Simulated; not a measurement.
**The V2NS2 MXene monolayer between two gates**

Aim: charge, voltage and capacitance of the V2NS2 MXene monolayer in a field-effect set-up.

Method: plane-wave DFT, PBE-D3(BJ), built-in PAW.

Report form: the programs' logs are mostly left out.

## 1. The structure

The cell holds 5 atoms: 2 S, 2 V and 1 N. Cell: a = 2.941 Å, b = 2.941 Å, c = 42.589 Å, α = 90.0°, β = 90.0°, γ = 120.0°. Vacuum lies along c.

## 2. Relaxation

The starting cell is a guess, so the in-plane lattice and the atoms are relaxed first, with the slab cut off from its images along the normal.

input.yaml reads:

```yaml
crystal:
  lattice:
    - [2.940652, 0.0, 0.0]
    - [-1.470326, 2.5466793357, 0.0]
    - [0.0, 0.0, 42.589237261]
  atoms:
    - { symbol: S, position: [0.3333333333, 0.6666666667, 0.4320340345] }
    - { symbol: V, position: [0.6666666667, 0.3333333333, 0.4727559588], spin: 2.0 }
    - { symbol: "N", position: [0.0, 0.0, 0.5] }
    - { symbol: V, position: [0.3333333333, 0.6666666667, 0.5272440412], spin: 2.0 }
    - { symbol: S, position: [0.6666666667, 0.3333333333, 0.5679659655] }
  periodic: [true, true, false]
magnetization:
  spin_polarized: true
kpoints:
  mp_grid: { grid: [12, 12, 1] }
hamiltonian:
  xc: pbe
  dispersion: d3bj
scf:
  occupations: { method: fermi_dirac, width: 0.05 }
  convergence: { dr2_threshold: 1.0e-09 }
relax:
  f_tol: 0.004
  max_steps: 90
  cell: {}
output:
  write_potential: true
  write_density: true
  volumetric_format: npy
```

Started as:

```console
$ dft run input.yaml --threads 4 --pin off --max-ram 12288MiB --backend cpu --events-out ev --progress --plain --runs-dir out
```

Elapsed: 57 s, on 4 threads of Arm Neoverse V2, shared host; peak memory 0.89 GiB.

Step by step:

| step | energy less that of the first step (eV) | largest force component (eV/Å) | volume (Å³) |
| --- | --- | --- | --- |
| 1 | 0.0000 | 1.5923 | 318.95 |
| 2 | -0.4115 | 0.3509 | 330.89 |
| 3 | -0.4472 | 0.2420 | 343.39 |
| 4 | -0.4627 | 0.0256 | 339.59 |
| 5 | -0.4627 | 0.0046 | 340.22 |
| 6 | -0.4628 | 0.0008 | 340.05 |
| 7* | -0.4701 | 0.0009 | 340.05 |
| 8 | -0.4700 | 0.0020 | 340.51 |
| 9* | -0.4701 | 0.0020 | 340.51 |

Relaxation steps marked * repeat the geometry before them on a plane-wave basis chosen anew for their cell, so energy and pressure can jump there.

The run keeps the 12 symmetry operations that it works with, so distortions that break them were not tested.

| cell as run | before | after | change |
| --- | --- | --- | --- |
| a (Å) | 2.941 | 3.038 | +3.3 % |
| b (Å) | 2.941 | 3.038 | +3.3 % |

The atoms that moved most (Å, along periodic axes as changes of fractional coordinates times the final cell, across vacuum about the mean position):

| atom | dx | dy | dz | length |
| --- | --- | --- | --- | --- |
| S1 | 0.000 | 0.000 | 0.277 | 0.277 |
| S5 | 0.000 | 0.000 | -0.277 | 0.277 |
| V2 | 0.000 | 0.000 | 0.120 | 0.120 |
| V4 | 0.000 | 0.000 | -0.120 | 0.120 |

Final coordinates:

```cif
data_structure
_symmetry_space_group_name_H-M 'P 1'
_symmetry_Int_Tables_number 1
_cell_length_a 3.0384
_cell_length_b 3.0384
_cell_length_c 42.5892
_cell_angle_alpha 90.000
_cell_angle_beta 90.000
_cell_angle_gamma 120.000
_cell_volume 340.51
loop_
_atom_site_label
_atom_site_type_symbol
_atom_site_fract_x
_atom_site_fract_y
_atom_site_fract_z
_atom_site_occupancy
S1 S 0.33333 0.66667 0.43855 1
V2 V 0.66667 0.33333 0.47557 1
N3 N 0.00000 0.00000 0.50000 1
V4 V 0.33333 0.66667 0.52443 1
S5 S 0.66667 0.33333 0.56145 1
```

This step gave:

* energy at zero smearing: -8019.4734 eV

The lattice constant a goes from 2.941 to 3.038 Å.

## 3. Gated layer, added electrons 0, start network

The slab is cut off from its images along the normal. A charged sheet stands for each gate, the layer takes the opposite charge, and a barrier ahead of the sheet keeps electrons from leaking to it. The uncharged case sets the zero; a dense mesh is needed because few carriers fill a small part of the zone.

The cell differs from the one that the last finished run ended in (c 42.589 → 41.034 Å).

input.yaml reads:

```yaml
crystal:
  lattice:
    - [3.038432875, 0.0, 0.0]
    - [-1.5192164375, 2.6313600575, 0.0]
    - [0.0, 0.0, 41.0344506383]
  atoms:
    - { symbol: S, position: [0.3333333333, 0.6666666667, 0.4362188289] }
    - { symbol: V, position: [0.6666666667, 0.3333333333, 0.4746486115] }
    - { symbol: "N", position: [0.0, 0.0, 0.5] }
    - { symbol: V, position: [0.3333333333, 0.6666666667, 0.5253513885] }
    - { symbol: S, position: [0.6666666667, 0.3333333333, 0.5637811711] }
  periodic: [true, true, false]
  symmetry: { detect: true }
kpoints:
  mp_grid: { grid: [54, 54, 1] }
  band_path:
    path: [[0, 0, 0], [0.5, 0, 0], [0.33333333, 0.33333333, 0], [0, 0, 0]]
    npoints: 16
hamiltonian:
  xc: pbe
  dispersion: d3bj
scf:
  occupations: { method: fermi_dirac, width: 0.02585 }
  convergence: { dr2_threshold: 1.0e-10 }
output:
  forces: true
  eigenvalues: true
  dos: { projected: true, e_range: [-3, 3], de: 0.01 }
  write_potential: true
  write_density: true
  volumetric_format: npy
  elf: true
external_charges:
  - { charge: 0, barrier: 10, axis: 3, height: 26.634, sigma: 0.25 }
  - { charge: 0, barrier: 10, axis: 3, height: 14.4, sigma: 0.25 }
```

Run time: 85 s. Hardware: 4 threads; peak memory 1.9 GiB.

This step gave:

| Item | Value |
| --- | --- |
| potential beyond the upper barrier and gate, less the barrier, from the Fermi level | 5.264 eV |

Running mean over a fixed 2.7 Å (it still follows the layers) of the planar mean; beyond a gate it holds the 10 eV model barrier. The electron's electrostatic potential energy less the Fermi level by z:

z (Å), electron's electrostatic potential energy less the Fermi level (eV) and a bar from the least value:
```
        4       15.3 ##############################
        5       15.3 ##############################
        6       15.3 ##############################
        7       15.3 ##############################
        8       15.3 ##############################
        9       15.3 ##############################
       10       15.3 ##############################
       11       15.3 ##############################
       12       15.3 ##############################
       13       15.0 ##############################
       14       11.7 ##########################
       15        8.0 ######################
       16        4.2 #################
       17       -0.8 ############
       18       -5.7 ######
       19       -9.6 ##
       20      -10.8 
       21      -10.9 
       22       -9.6 #
       23       -5.9 ######
       24       -1.0 ###########
       25        4.0 #################
       26        7.9 ######################
       27       11.6 ##########################
       28       14.9 ##############################
       29       15.3 ##############################
       30       15.3 ##############################
       31       15.3 ##############################
       32       15.3 ##############################
       33       15.3 ##############################
       34       15.3 ##############################
       35       15.3 ##############################
       36       15.3 ##############################
       37       15.3 ##############################
```

The density of states has structure finer than the step of the table below, so its rows give means over 0.2 eV, whole bins alone (the curve runs from -3 to 1.62 eV). Peaks (eV: height): -2.20: 8.27, 0.22: 6.68, 0.71: 9.08, 0.92: 24.7, 1.24: 16.3, 1.29: 25.4, 1.36: 11.3.

Table of density of states by energy, zero at the Fermi level; means over each step:

energy (eV), density of states (states/eV a cell) and a bar from the least value:
```
     -2.8        3.6 ##########
     -2.6        3.3 #########
     -2.4        3.7 ##########
     -2.2        4.6 ##############
     -2.0        2.2 ####
     -1.8        2.2 #####
     -1.6        2.9 #######
     -1.4        2.7 #######
     -1.2        2.1 ####
     -1.0        2.4 #####
     -0.8        1.1 
     -0.6        1.1 
     -0.4        1.4 #
     -0.2        2.1 ####
      0.0        2.6 ######
      0.2        3.3 #########
      0.4        3.3 #########
      0.6        5.8 ###################
      0.8        5.0 ################
      1.0        6.9 #######################
      1.2        8.6 ##############################
      1.4        6.3 #####################
```

Projected DOS per atom over height of the atomic layer and energy from the Fermi level. Layers: S V N V S from below.

Ten even steps from '_' (0.03 states/eV) to '@' (4.07 states/eV), each cell a mean:
```
..==__==..
..@@__@@..
__--__--__
__##..##__
__**__**__
__==__==__
__--__--__
__::__::__
__::__::__
__..__..__
__________
__________
__..__..__
__..__..__
....__....
....__....
__..__..__
....__....
::::__::::
::..__..::
::..__..::
--..__..--
```
Columns: height of the atomic layer (Å) from 17.9 to 23.1 (not evenly spaced); rows upwards: energy from the Fermi level (eV) from -2.98 to 1.62.

Electronic bands along the path, in eV, zero at the Fermi level:

| point | band 18 | band 19 | band 20 | band 21 | band 22 | band 23 | band 24 | band 25 |
| --- | --- | --- | --- | --- | --- | --- | --- | --- |
| Γ | -1.74 | -1.22 | -1.22 | -0.56 | 0.22 | 0.22 | 0.54 | 0.54 |
| halfway | -2.43 | -2.10 | -1.80 | -1.47 | 0.00 | 0.31 | 0.79 | 1.23 |
| M | -2.96 | -2.26 | -2.19 | -1.66 | 0.56 | 0.65 | 1.02 | 1.06 |
| halfway | -3.40 | -3.12 | -2.95 | -1.14 | 0.40 | 0.52 | 0.98 | 1.26 |
| K | -4.43 | -3.41 | -3.41 | -0.11 | -0.11 | 0.02 | 1.19 | 1.19 |
| halfway | -2.86 | -2.40 | -2.37 | -0.94 | -0.61 | 0.72 | 1.09 | 1.21 |
| Γ | -1.74 | -1.22 | -1.22 | -0.56 | 0.22 | 0.22 | 0.54 | 0.54 |

Valence density in the ca plane at fractional y = 0.333, with atoms of V and S within 0.2 Å of it. It is the smooth field of the valence electrons, not physical close to the nuclei.

Ten steps, logarithmic in the rise over the least value, from '0' (0 e/Å³) to '9' (14 e/Å³), each cell a mean:
```
00000000000000000012222455322222344432100000
00000000000000000001123798632112344443100000
00000000000000000001124899731112343343100000
00000000000000000001123688632112344443100000
00000000000000000012222344322222334432100000
00000000000000000123332222333333222211000000
00000000000000000123333222333333222110000000
00000000000000000122332222333332222221000000
```
Columns run along c (16.0 Å, from fractional 0.26 to 0.65 of the cell), rows up along a (3.0 Å). Atoms in or near the plane, at fractional coordinates: V at (0.47, 0.67), S at (0.56, 0.67).

Electrostatic potential energy in the ca plane at fractional y = 0.333, with atoms of V and S within 0.2 Å of it. With pseudopotentials it is smooth inside the atoms' cores, unlike the true potential.

Values in eV, 5 rows by 16 columns, each cell a mean:
```
 10  10   6   0   0  -3  -9 -32 -17  -7 -15 -29  -4   0   2  10
 10  10   6   0   0  -2 -13 -33 -24  -5 -22 -36  -8   0   2  10
 10  10   6   0   0  -3  -9 -32 -17  -8 -15 -29  -4   0   2  10
 10  10   6   0  -1  -7 -10  -9  -9 -16 -10  -6  -1   0   2  10
 10  10   6   0  -1  -7 -10  -9  -9 -16  -9  -5  -1   0   2  10
```
Columns run along c (16.0 Å, from fractional 0.29 to 0.68 of the cell; values clipped at the 3rd and 97th percentile), rows up along a (3.0 Å). Atoms in or near the plane, at fractional coordinates: V at (0.47, 0.67), S at (0.56, 0.67).

ELF in the ca plane at fractional y = 0.333, with atoms of V and S within 0.2 Å of it. It is the smooth field of the valence electrons, not physical close to the nuclei.

Ten even steps from '0' (0.00) to '9' (0.94), each cell a mean:
```
00000000000001345532342232125888987520000000
00000000000000012215775112147744899741000000
00000000000000001116777211247611899852000000
00000000000000122214775112137855999741000000
00000000000012456632331232115888887410000000
00000000000135778763113542112455431000000000
00000000000136888874225652111222100000000000
00000000000025678763113542112566542100000000
```
Columns run along c (16.0 Å, from fractional 0.29 to 0.68 of the cell), rows up along a (3.0 Å). Atoms in or near the plane, at fractional coordinates: V at (0.47, 0.67), S at (0.56, 0.67).

There is no gap.

## 4. Gated layer, added electrons -1×10¹³ per cm²

Changes to input.yaml since step 3:

```diff
@@ -13,2 +13,3 @@
   symmetry: { detect: true }
+total_charge: 0.007996
 kpoints:
@@ -27,3 +28,2 @@
   eigenvalues: true
-  dos: { projected: true, e_range: [-3, 3], de: 0.01 }
   write_potential: true
@@ -31,5 +31,6 @@
   volumetric_format: npy
-  elf: true
 external_charges:
   - { charge: 0, barrier: 10, axis: 3, height: 26.634, sigma: 0.25 }
+  - { charge: -0.003998, axis: 3, height: 28.134, sigma: 0.5 }
   - { charge: 0, barrier: 10, axis: 3, height: 14.4, sigma: 0.25 }
+  - { charge: -0.003998, axis: 3, height: 12.9, sigma: 0.5 }
```

It took 98 s on 4 threads; peak memory 1.9 GiB; 6.5 min of CPU time.

Numbers from this step:

```
energy at zero smearing                                                             : -8019.4300 eV
potential beyond the upper barrier and gate, less the barrier, from the Fermi level : 5.627 eV
```

The electronic bands at the labelled points (eV, zero at the Fermi level):

| point | band 18 | band 19 | band 20 | band 21 | band 22 | band 23 | band 24 | band 25 |
| --- | --- | --- | --- | --- | --- | --- | --- | --- |
| Γ | -1.74 | -1.22 | -1.22 | -0.55 | 0.23 | 0.23 | 0.54 | 0.54 |
| halfway | -2.42 | -2.09 | -1.80 | -1.46 | 0.00 | 0.31 | 0.79 | 1.24 |
| M | -2.95 | -2.26 | -2.18 | -1.65 | 0.56 | 0.65 | 1.02 | 1.06 |
| halfway | -3.39 | -3.12 | -2.94 | -1.13 | 0.41 | 0.52 | 0.98 | 1.26 |
| K | -4.42 | -3.40 | -3.40 | -0.11 | -0.11 | 0.02 | 1.19 | 1.19 |
| halfway | -2.86 | -2.39 | -2.36 | -0.93 | -0.61 | 0.72 | 1.09 | 1.22 |
| Γ | -1.74 | -1.22 | -1.22 | -0.55 | 0.23 | 0.23 | 0.54 | 0.54 |

Against the uncharged case this takes -0.36 V.

## 5. Gated layer, added electrons -2×10¹³ per cm²

Changes to input.yaml since step 4:

```diff
@@ -13,3 +13,3 @@
   symmetry: { detect: true }
-total_charge: 0.007996
+total_charge: 0.01599
 kpoints:
@@ -33,4 +33,4 @@
   - { charge: 0, barrier: 10, axis: 3, height: 26.634, sigma: 0.25 }
-  - { charge: -0.003998, axis: 3, height: 28.134, sigma: 0.5 }
+  - { charge: -0.007995, axis: 3, height: 28.134, sigma: 0.5 }
   - { charge: 0, barrier: 10, axis: 3, height: 14.4, sigma: 0.25 }
-  - { charge: -0.003998, axis: 3, height: 12.9, sigma: 0.5 }
+  - { charge: -0.007995, axis: 3, height: 12.9, sigma: 0.5 }
```

Run time: 1.7 min. Hardware: 4 threads; peak memory 1.9 GiB; 6.7 min of CPU time.

Against the uncharged case this takes -0.73 V.

## 6. Gated layer, added electrons -4×10¹³ per cm²

Changes to input.yaml since step 5:

```diff
@@ -13,3 +13,3 @@
   symmetry: { detect: true }
-total_charge: 0.01599
+total_charge: 0.03198
 kpoints:
@@ -33,4 +33,4 @@
   - { charge: 0, barrier: 10, axis: 3, height: 26.634, sigma: 0.25 }
-  - { charge: -0.007995, axis: 3, height: 28.134, sigma: 0.5 }
+  - { charge: -0.01599, axis: 3, height: 28.134, sigma: 0.5 }
   - { charge: 0, barrier: 10, axis: 3, height: 14.4, sigma: 0.25 }
-  - { charge: -0.007995, axis: 3, height: 12.9, sigma: 0.5 }
+  - { charge: -0.01599, axis: 3, height: 12.9, sigma: 0.5 }
```

The job ended after 1.7 min (4 threads; peak memory 1.9 GiB; 6.8 min of CPU time).

The electronic bands at the labelled points (eV, zero at the Fermi level):

| point | band 18 | band 19 | band 20 | band 21 | band 22 | band 23 | band 24 | band 25 |
| --- | --- | --- | --- | --- | --- | --- | --- | --- |
| Γ | -1.73 | -1.21 | -1.21 | -0.54 | 0.24 | 0.24 | 0.55 | 0.55 |
| halfway | -2.38 | -2.08 | -1.78 | -1.45 | 0.01 | 0.33 | 0.80 | 1.26 |
| M | -2.91 | -2.23 | -2.17 | -1.63 | 0.56 | 0.66 | 1.02 | 1.07 |
| halfway | -3.37 | -3.09 | -2.92 | -1.12 | 0.41 | 0.53 | 0.99 | 1.27 |
| K | -4.40 | -3.37 | -3.37 | -0.10 | -0.10 | 0.03 | 1.20 | 1.20 |
| halfway | -2.83 | -2.37 | -2.34 | -0.91 | -0.60 | 0.73 | 1.10 | 1.23 |
| Γ | -1.73 | -1.21 | -1.21 | -0.54 | 0.24 | 0.24 | 0.55 | 0.55 |

Against the uncharged case this takes -1.46 V.

## 7. Gated layer, added electrons -7×10¹³ per cm²

Changes to input.yaml since step 6:

```diff
@@ -13,3 +13,3 @@
   symmetry: { detect: true }
-total_charge: 0.03198
+total_charge: 0.055966
 kpoints:
@@ -33,4 +33,4 @@
   - { charge: 0, barrier: 10, axis: 3, height: 26.634, sigma: 0.25 }
-  - { charge: -0.01599, axis: 3, height: 28.134, sigma: 0.5 }
+  - { charge: -0.027983, axis: 3, height: 28.134, sigma: 0.5 }
   - { charge: 0, barrier: 10, axis: 3, height: 14.4, sigma: 0.25 }
-  - { charge: -0.01599, axis: 3, height: 12.9, sigma: 0.5 }
+  - { charge: -0.027983, axis: 3, height: 12.9, sigma: 0.5 }
```

It took 1.7 min on 4 threads; peak memory 1.9 GiB.

The electronic bands at the labelled points (eV, zero at the Fermi level):

| point | band 18 | band 19 | band 20 | band 21 | band 22 | band 23 | band 24 | band 25 |
| --- | --- | --- | --- | --- | --- | --- | --- | --- |
| Γ | -1.72 | -1.21 | -1.21 | -0.53 | 0.26 | 0.26 | 0.55 | 0.55 |
| halfway | -2.35 | -2.07 | -1.77 | -1.44 | 0.01 | 0.34 | 0.80 | 1.27 |
| M | -2.88 | -2.21 | -2.15 | -1.62 | 0.57 | 0.66 | 1.03 | 1.08 |
| halfway | -3.35 | -3.06 | -2.89 | -1.10 | 0.42 | 0.54 | 1.00 | 1.28 |
| K | -4.38 | -3.34 | -3.34 | -0.09 | -0.09 | 0.05 | 1.21 | 1.21 |
| halfway | -2.81 | -2.35 | -2.33 | -0.89 | -0.59 | 0.74 | 1.11 | 1.23 |
| Γ | -1.72 | -1.21 | -1.21 | -0.53 | 0.26 | 0.26 | 0.55 | 0.55 |

Against the uncharged case this takes -2.56 V.

## 8. Gated layer, added electrons -11×10¹³ per cm²

Changes to input.yaml since step 7:

```diff
@@ -13,3 +13,3 @@
   symmetry: { detect: true }
-total_charge: 0.055966
+total_charge: 0.087948
 kpoints:
@@ -33,4 +33,4 @@
   - { charge: 0, barrier: 10, axis: 3, height: 26.634, sigma: 0.25 }
-  - { charge: -0.027983, axis: 3, height: 28.134, sigma: 0.5 }
+  - { charge: -0.043974, axis: 3, height: 28.134, sigma: 0.5 }
   - { charge: 0, barrier: 10, axis: 3, height: 14.4, sigma: 0.25 }
-  - { charge: -0.027983, axis: 3, height: 12.9, sigma: 0.5 }
+  - { charge: -0.043974, axis: 3, height: 12.9, sigma: 0.5 }
```

It took 1.8 min on 4 threads; peak memory 1.9 GiB; 7.1 min of CPU time.

Against the uncharged case this takes -4.03 V.

## 9. Gated layer, added electrons 2×10¹³ per cm²

input.yaml, the sections that differ from step 8:

```yaml
total_charge: -0.01599
output:
  forces: true
  eigenvalues: true
  dos: { projected: true, e_range: [-3, 3], de: 0.01 }
  write_potential: true
  write_density: true
  volumetric_format: npy
  elf: true
external_charges:
  - { charge: 0, barrier: 10, axis: 3, height: 26.634, sigma: 0.25 }
  - { charge: 0.007995, axis: 3, height: 28.134, sigma: 0.5 }
  - { charge: 0, barrier: 10, axis: 3, height: 14.4, sigma: 0.25 }
  - { charge: 0.007995, axis: 3, height: 12.9, sigma: 0.5 }
# crystal, kpoints, hamiltonian, scf: as in step 8
```

Wall time 1.7 min (4 threads); peak memory 1.9 GiB.

Against the uncharged case this takes +0.72 V.

(Continued in part 2 of 2.)

[Logs are printed without paths, hosts, clocks, repeated set-up lines and the standing remarks that a program may print on its own settings, such as how far it seeks lower states.]

[Hosts, paths, dates, database ids (printed as entryN), source tags and the programs' standing remarks are cut or masked in the printed files.]

[Maps of the electrostatic potential energy from the program leave out the sawtooth potential of an applied field or a dipole correction, so their vacuum need not be flat; planar profiles and work functions include it.]

[The density of states shown here was stored with 400 of the rows of the run's finer table, so its peaks can read low, often by over a quarter, or be missed, and its means over a window can be off by a tenth or more.]
